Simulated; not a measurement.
## Decaying states in the gap of La2SOF2

Aim: relax a made-up compound, La2SOF2, and see how good a tunnel barrier it would be. It is built by putting S for part of the O in the LaOF structure of space group P4/nmm, with the volume rescaled by atomic radii. The parent structure comes from the Materials Project.

Method: PBE DFT, plane waves, PAW files, in the first sound run; inputs show where later runs differ.

Most raw output is cut from this account.

The structure was built from a prototype and need not be the compound's stable phase.

## (1) The starting structure

The structure is tetragonal, space group P-4m2 (No. 115). Conventional cell: a = 4.178 Å, b = 4.178 Å, c = 5.970 Å, α = 90.00°, β = 90.00°, γ = 90.00°. La has 2 O at 2.45 Å and 2 S at 2.45 Å and 4 F at 2.69 Å nearest. O has 4 La at 2.45 Å nearest. Nearest to S lie 4 La at 2.45 Å. Nearest to F lie 4 La at 2.69 Å. F has 4 La at 2.69 Å nearest. It derives from LaOF. S for part of the O in the LaOF structure of space group P4/nmm. Farther neighbours and most contacts between anions are not listed.

## (2) Cell and atoms at rest

The substituted atoms don't fit the parent's cell, so cell and atoms relax together. A small smearing keeps the run stable in case the gap closes on the way.

input.yaml reads:

```yaml
crystal:
  lattice:
    - [4.1783942506, 0.0, 0.0]
    - [0.0, 4.1783942506, 0.0]
    - [0.0, 0.0, 5.9698695674]
  atoms:
    - { symbol: La, position: [0.5, 0.0, 0.71570579] }
    - { symbol: La, position: [0.0, 0.5, 0.28429421] }
    - { symbol: O, position: [0.0, 0.0, 0.5] }
    - { symbol: S, position: [0.5, 0.5, 0.5] }
    - { symbol: F, position: [0.5, 0.5, 0.0] }
    - { symbol: F, position: [0.0, 0.0, 0.0] }
kpoints:
  mp_grid: { grid: [6, 6, 4] }
scf:
  occupations: { method: gaussian, width: 0.03 }
hamiltonian:
  xc: pbe
output:
  forces: true
  stress: true
relax:
  f_tol: 0.02
  max_steps: 60
  cell: {}
```

The run is started by

```
dft run input.yaml --threads 2 --pin off --max-ram 4096MiB --backend cpu --events-out ev --progress --plain --runs-dir out
```

Elapsed: 26 s, on 2 threads of AMD EPYC 9R14 (Zen 4), shared host; peak memory 0.49 GiB.

Relaxation path:

```
step  energy less that of the first step (eV)  largest force component (eV/Å)  pressure (GPa)  volume (Å³)
   1                                   0.0000                          4.1762           17.65       104.23
   2                                  -1.0989                          0.6707            2.93       112.19
   3                                  -1.1478                          0.1780           -0.27       116.97
   4                                  -1.1639                          0.0277           -0.29       116.95
   5                                  -1.1658                          0.0055            0.02       116.48
  6*                                  -1.2170                          0.0068            0.78       116.48
   7                                  -1.2180                          0.0195            0.14       117.47
   8                                  -1.2177                          0.0042            0.00       117.65
  9*                                  -1.2200                          0.0043            0.01       117.65
```

Relaxation steps marked * repeat the geometry before them on a plane-wave basis chosen anew for their cell, so energy and pressure can jump there.

Forces are held to the 8 operations that the run works with; a distortion that breaks them can't arise in this run.

```
conventional cell, symmetrised  before  after   change
                         a (Å)   4.178  4.383   +4.9 %
                         b (Å)   4.178  4.383   +4.9 %
                         c (Å)   5.970  6.124   +2.6 %
              volume (Å³/atom)   17.37  19.61  +12.9 %
```

The atoms that moved most (Å, as changes of fractional coordinates times the final cell):

```
atom     dx     dy      dz  length
 La1  0.000  0.000   0.145   0.145
 La2  0.000  0.000  -0.145   0.145
```

Final coordinates:

```cif
data_structure
_symmetry_space_group_name_H-M 'P 1'
_symmetry_Int_Tables_number 1
_cell_length_a 4.3832
_cell_length_b 4.3832
_cell_length_c 6.1237
_cell_angle_alpha 90.000
_cell_angle_beta 90.000
_cell_angle_gamma 90.000
_cell_volume 117.65
loop_
_atom_site_label
_atom_site_type_symbol
_atom_site_fract_x
_atom_site_fract_y
_atom_site_fract_z
_atom_site_occupancy
La1 La 0.50000 0.00000 0.73943 1
La2 La 0.00000 0.50000 0.26057 1
O3 O 0.00000 0.00000 0.50000 1
S4 S 0.50000 0.50000 0.50000 1
F5 F 0.50000 0.50000 0.00000 1
F6 F 0.00000 0.00000 0.00000 1
```

Numbers from this step:

| Quantity | Value |
| --- | --- |
| free energy | -15597.2810 eV |
| Fermi energy | 9.284 eV |
| pressure | 0.006265 GPa |

The largest force component on a free atom ends at 0.0043 eV/Å.

## (3) The bulk crystal and its band edges

The energy window and the wavevectors of the next steps follow from the band edges, so these are searched first, off the mesh as well.

input.yaml reads:

```yaml
crystal:
  lattice:
    - [4.3831873975, 0.0, 0.0]
    - [0.0, 4.3831873975, 0.0]
    - [0.0, 0.0, 6.1236691345]
  atoms:
    - { symbol: La, position: [0.5, 0.0, 0.7394317368] }
    - { symbol: La, position: [0.0, 0.5, 0.2605682632] }
    - { symbol: O, position: [0.0, 0.0, 0.5] }
    - { symbol: S, position: [0.5, 0.5, 0.5] }
    - { symbol: F, position: [0.5, 0.5, 0.0] }
    - { symbol: F, position: [0.0, 0.0, 0.0] }
kpoints:
  mp_grid: { grid: [6, 6, 4] }
  band_path: { path: [VBM, CBM], npoints: 30 }
scf:
  occupations: { method: fixed }
hamiltonian:
  xc: pbe
output:
  eigenvalues: true
  write_potential: true
  write_density: true
  volumetric_format: npy
```

Wall time 15 s (2 threads); peak memory 0.45 GiB.

Numbers from this step:

| Quantity | Value |
| --- | --- |
| free energy | -15597.2811 eV |
| Fermi energy | 7.697 eV |
| gap on the k-mesh | 3.174 eV |
| gap on path | 3.125 eV, by band count; negative where bands overlap |
| direct gap on path | 3.191 eV |
| edge places on path | 0, 1.054 1/A along the path |

The electronic bands at the labelled points (eV, zero at the Fermi level (highest filled level under fixed occupations); # counts the bands kept):

```
  point     #8     #9    #10    #11    #12   #13   #14   #15
    VBM  -1.90  -1.66  -1.09  -1.09   0.03  3.32  3.38  3.55
halfway  -1.96  -1.25  -0.93  -0.77   0.00  3.23  3.43  3.54
    CBM  -2.24  -1.26  -0.76  -0.50  -0.06  3.15  3.25  3.49
```

The searched edges give 3.13 eV, under the 3.17 eV of the mesh, which misses an edge.

## (4) Complex bands, plane (110), k-mesh 4×8×8

This step: PBE DFT, plane waves, PAW files; complex bands by layer matching along the plane's normal.

The same crystal is laid in a cell whose first two vectors span the (110) plane (indices of the standard conventional cell, whose axes can be ordered otherwise than in the bulk input). At fixed energy and wavevector in the plane the solver finds all kz, real and complex. A few wavevectors are listed, (0, 0) and (-0.5, 0) in units of the plane's reciprocal vectors; the slowest state needn't be among them.

input.yaml reads:

```yaml
crystal:
  lattice:
    - [6.123669134, 0.0, 0.0]
    - [0.0, 6.198763064, 0.0]
    - [0.0, 3.099381532, 3.099381532]
  atoms:
    - { symbol: La, position: [0.7394317368, 0.0, 0.5] }
    - { symbol: La, position: [0.2605682632, 0.5, 0.5] }
    - { symbol: O, position: [0.5, 0.0, 0.0] }
    - { symbol: S, position: [0.5, 0.5, 0.0] }
    - { symbol: F, position: [0.0, 0.5, 0.0] }
    - { symbol: F, position: [0.0, 0.0, 0.0] }
kpoints:
  mp_grid: { grid: [4, 8, 8] }
scf:
  occupations: { method: fixed }
hamiltonian:
  xc: pbe
output:
  eigenvalues: true
  transmission:
    leads: [[0, 0]]
    kpoints: [[0.0, 0.0], [-0.5, 0.0]]
    e_range: [-1.0, 4.13]
    de: 0.1
```

It took 51 s on 2 threads; peak memory 1.2 GiB.

Numbers from this step:

| Quantity | Value |
| --- | --- |
| free energy | -15597.2813 eV |
| Fermi energy | 7.726 eV |
| gap on the k-mesh | 3.125 eV |
| level to which the leads are filled | 1.563 eV from the Fermi level |
| decay constant at the filling level, zone centre | 0.3043 Å⁻¹ |
| decay constant at the filling level, slowest listed point | 0.3043 Å⁻¹ |

K parallel (0, 0); values up to 1.5 1/Å, a degenerate pair printed once or twice; energies at which all values exceed this have no row. The Im kz of the slowest decaying states by energy, zero at the highest filled level on the SCF mesh:

```
energy (eV)  decay 1 (Å⁻¹)  decay 2 (Å⁻¹)  decay 3 (Å⁻¹)  decay 4 (Å⁻¹)
      -1.00          0.602          0.633          0.748          0.794
      -0.70          0.196          0.521          0.627          0.662
      -0.50          0.159          0.348          0.436          0.595
      -0.20         0.0176         0.0882          0.549          0.723
       0.00          0.113          0.138          0.153          0.577
       0.30          0.208          0.230          0.383          0.603
       0.50          0.237          0.262          0.455          0.612
       0.80          0.268          0.298          0.526          0.617
       1.00          0.282          0.316          0.559          0.616
       1.30          0.297          0.336          0.593          0.611
       1.60          0.304          0.349          0.604          0.609
       1.80          0.306          0.356          0.598          0.611
       2.10          0.303          0.362          0.581          0.589
       2.30          0.297          0.364          0.550          0.578
       2.60          0.283          0.364          0.495          0.504
       2.80          0.267          0.363          0.436          0.451
       3.10          0.229          0.242          0.348          0.358
       3.30          0.158          0.185          0.248          0.411
       3.60         0.0113          0.138          0.218          0.351
       3.80         0.0576          0.233          0.241          0.327
       4.10         0.0593          0.174          0.423          0.524
```

K parallel (-0.5, 0); values up to 1.5 1/Å, a degenerate pair printed once or twice; energies at which all values exceed this have no row. The Im kz of the slowest decaying states by energy, zero at the highest filled level on the SCF mesh:

```
energy (eV)  decay 1 (Å⁻¹)  decay 2 (Å⁻¹)  decay 3 (Å⁻¹)  decay 4 (Å⁻¹)
    -1.0000         0.0427          0.520          0.538          0.623
    -0.8000          0.190          0.529          0.541          0.575
    -0.5000          0.182          0.344          0.488          0.514
    -0.3000          0.150          0.376          0.509          0.543
     0.0000         0.0221          0.114          0.179          0.513
     0.2000          0.186          0.242          0.338          0.521
     0.5000          0.249          0.303          0.465          0.513
     0.7000          0.279          0.333          0.507          0.514
     1.0000          0.312          0.367          0.495          0.562
     1.2000          0.328          0.384          0.485          0.571
     1.5000          0.346          0.404          0.467          0.569
     1.7000          0.354          0.414          0.451          0.563
     2.0000          0.360          0.422          0.425          0.552
     2.2000          0.360          0.398          0.429          0.543
     2.5000          0.353          0.353          0.430          0.527
     2.7000          0.313          0.342          0.427          0.516
     3.0000          0.205          0.304          0.360          0.408
     3.2000          0.161          0.244          0.371          0.489
     3.5000          0.230          0.284          0.407          0.446
     3.7000          0.198          0.313          0.324          0.457
     4.0000          0.216          0.218          0.312          0.373
```

At the listed wavevectors the last open channel is at -0.10 eV and the next at +3.20 eV on the grid. At +1.60 eV, the grid energy nearest the filling level (the middle of the gap on the SCF mesh), the slowest state at the listed wavevectors decays with κ = 0.304 Å⁻¹, its amplitude falling by e over 3.3 Å. Through 1 nm of this crystal that state's transmission falls by exp(−2 × 0.304 Å⁻¹ × 10 Å) = 0.0023.

## (5) Decay over the two-dimensional zone

The listed points could miss the slowest state, so one energy near mid-gap is solved on a mesh of 8×12.

Edit input.yaml of step 4 so:

```diff
@@ -20,6 +20,2 @@
   eigenvalues: true
-  transmission:
-    leads: [[0, 0]]
-    kpoints: [[0.0, 0.0], [-0.5, 0.0]]
-    e_range: [-1.0, 4.13]
-    de: 0.1
+  transmission: { leads: [[0, 0]], kmesh: [8, 12], e_range: [1.56, 1.57], de: 0.05 }
```

Wall time 87 s (2 threads); peak memory 1.1 GiB; 2.9 min of CPU time.

Numbers from this step:

| Property | Result |
| --- | --- |
| least decay constant on the mesh | 0.3036 Å⁻¹ |

Slowest decay constant (1/Å; 0 where a channel is open) over k1 and k2. At 1.5600 eV from the Fermi level.

Ten even steps from '0' (0.304) to '9' (0.417):
```
88655568
76543456
65322235
44210124
43200023
33100013
43200023
44210124
65322235
76543456
88655568
99877789
```
Columns: k1 (b1) from -0.5 to 0.375; rows upwards: k2 (b2) from -0.5 to 0.417.

The least value on the mesh is 0.304 Å⁻¹ at +1.56 eV. At that energy the listed points give about 0.304 Å⁻¹ by interpolation, so the mesh holds no clearly slower state.

## (6) Decaying states in the gap, plane (001), k-mesh 6×6×4

The same for the (001) plane, at (0, 0), (0.3802, 0.3802) and (0.25, 0.25), to see how the decay depends on direction.

input.yaml reads:

```yaml
crystal:
  lattice:
    - [4.383187398, 0.0, 0.0]
    - [0.0, 4.383187398, 0.0]
    - [0.0, 0.0, 6.123669134]
  atoms:
    - { symbol: La, position: [0.5, 0.0, 0.7394317368] }
    - { symbol: La, position: [0.0, 0.5, 0.2605682632] }
    - { symbol: O, position: [0.0, 0.0, 0.5] }
    - { symbol: S, position: [0.5, 0.5, 0.5] }
    - { symbol: F, position: [0.5, 0.5, 0.0] }
    - { symbol: F, position: [0.0, 0.0, 0.0] }
kpoints:
  mp_grid: { grid: [6, 6, 4] }
scf:
  occupations: { method: fixed }
hamiltonian:
  xc: pbe
output:
  eigenvalues: true
  transmission:
    leads: [[0, 0]]
    kpoints: [[0.0, 0.0], [0.3802, 0.3802], [0.25, 0.25]]
    e_range: [-1.0, 4.13]
    de: 0.13
```

Run time: 15 s. Hardware: 2 threads; peak memory 0.67 GiB.

This step gave:

```yaml
free_energy: -15597.2811 eV
fermi_energy: 7.697 eV
gap_on_the_k_mesh: 3.174 eV
level_to_which_the_leads_are_filled: 1.587 eV from the Fermi level
decay_constant_at_the_filling_level_zone_centre: 0.4442 Å⁻¹
decay_constant_at_the_filling_level_slowest_listed_point: 0.4442 Å⁻¹
```

K parallel (0, 0); values up to 1.5 1/Å, a degenerate pair printed once or twice; energies at which all values exceed this have no row. Table of Im kz of the slowest decaying states by energy, zero at the highest filled level on the SCF mesh:

```
energy (eV)  decay 1 (Å⁻¹)  decay 2 (Å⁻¹)  decay 3 (Å⁻¹)  decay 4 (Å⁻¹)
      -1.00          0.152          0.301          0.539          0.776
      -0.74          0.265          0.338          0.506          0.787
      -0.48          0.322          0.370          0.438          0.792
      -0.22          0.242          0.359          0.398          0.792
       0.04          0.346          0.384          0.423          0.762
       0.30          0.403          0.444          0.531          0.730
       0.56          0.418          0.463          0.660          0.694
       0.82          0.430          0.482          0.652          0.721
       1.08          0.439          0.509          0.596          0.741
       1.34          0.444          0.537          0.754          0.771
       1.60          0.444          0.518          0.749          0.763
       1.73          0.443          0.508          0.738          0.766
       1.99          0.436          0.486          0.715          0.769
       2.25          0.424          0.460          0.693          0.768
       2.51          0.405          0.429          0.671          0.761
       2.77          0.380          0.390          0.650          0.747
       3.03          0.335          0.346          0.632          0.723
       3.29          0.231          0.305          0.619          0.676
       3.55         0.0784          0.202          0.272          0.277
       3.81         0.0667          0.224          0.303          0.400
       4.07          0.108          0.281          0.476          0.551
```

K parallel (0.3802, 0.3802); values up to 1.5 1/Å, a degenerate pair printed once or twice; energies at which all values exceed this have no row. Im kz of the slowest decaying states against energy, zero at the highest filled level on the SCF mesh:

```
energy (eV)  decay 1 (Å⁻¹)  decay 2 (Å⁻¹)  decay 3 (Å⁻¹)  decay 4 (Å⁻¹)
      -1.00          0.169          0.458          0.807          0.833
      -0.74          0.292          0.718          0.820          0.880
      -0.48          0.199          0.367          0.621          0.803
      -0.22          0.448          0.502          0.618          0.791
       0.04          0.482          0.556          0.647          0.772
       0.30          0.512          0.671          0.753          0.785
       0.56          0.530          0.691          0.734          0.860
       0.82          0.543          0.706          0.715          0.878
       1.08          0.551          0.695          0.717          0.891
       1.34          0.556          0.672          0.724          0.900
       1.60          0.556          0.646          0.727          0.907
       1.73          0.555          0.632          0.727          0.910
       1.99          0.549          0.601          0.723          0.918
       2.25          0.538          0.562          0.713          0.934
       2.51          0.512          0.520          0.695          0.945
       2.77          0.440          0.490          0.664          0.780
       3.03          0.303          0.435          0.609          0.648
       3.29         0.0796          0.297          0.504          0.563
       3.55          0.107          0.240          0.248          0.584
       3.81         0.0512          0.204          0.354          0.423
       4.07         0.0274          0.214          0.464          0.521
```

K parallel (0.25, 0.25); values up to 1.5 1/Å, a degenerate pair printed once or twice; energies at which all values exceed this have no row. Im kz of the slowest decaying states against energy, zero at the highest filled level on the SCF mesh:

```
energy (eV)  decay 1 (Å⁻¹)  decay 2 (Å⁻¹)  decay 3 (Å⁻¹)  decay 4 (Å⁻¹)
      -1.00          0.340          0.533          0.577          0.692
      -0.74          0.252          0.400          0.586          0.590
      -0.48          0.357          0.508          0.614          0.786
      -0.22          0.404          0.489          0.628          0.808
       0.04          0.196          0.420          0.486          0.637
       0.30          0.447          0.537          0.616          0.640
       0.56          0.462          0.566          0.631          0.791
       0.82          0.473          0.587          0.628          0.836
       1.08          0.481          0.602          0.622          0.872
       1.34          0.485          0.613          0.614          0.903
       1.60          0.486          0.601          0.622          0.931
       1.73          0.485          0.593          0.625          0.944
       1.99          0.482          0.574          0.629          0.907
       2.25          0.475          0.550          0.631          0.879
       2.51          0.463          0.517          0.630          0.854
       2.77          0.446          0.466          0.626          0.829
       3.03          0.371          0.419          0.616          0.798
       3.29          0.280          0.374          0.578          0.716
       3.55         0.0403          0.307          0.429          0.635
       3.81          0.104          0.172          0.293          0.565
       4.07          0.253          0.304          0.314          0.489
```

At the listed wavevectors the last open channel is at -0.09 eV and the next at +3.16 eV on the grid. At +1.60 eV, the grid energy nearest the filling level (the middle of the gap on the SCF mesh), the slowest state at the listed wavevectors decays with κ = 0.444 Å⁻¹, its amplitude falling by e over 2.3 Å; the first such run, plane (110), gave 0.304 Å⁻¹.

(Part 1 of 2 ends here.)

[Logs are printed without paths, hosts, clocks, repeated set-up lines and the standing remarks that a program may print on its own settings, such as how far it seeks lower states.]

[Hosts, paths, dates, database ids (printed as entryN), source tags and the programs' standing remarks are cut or masked in the printed files.]
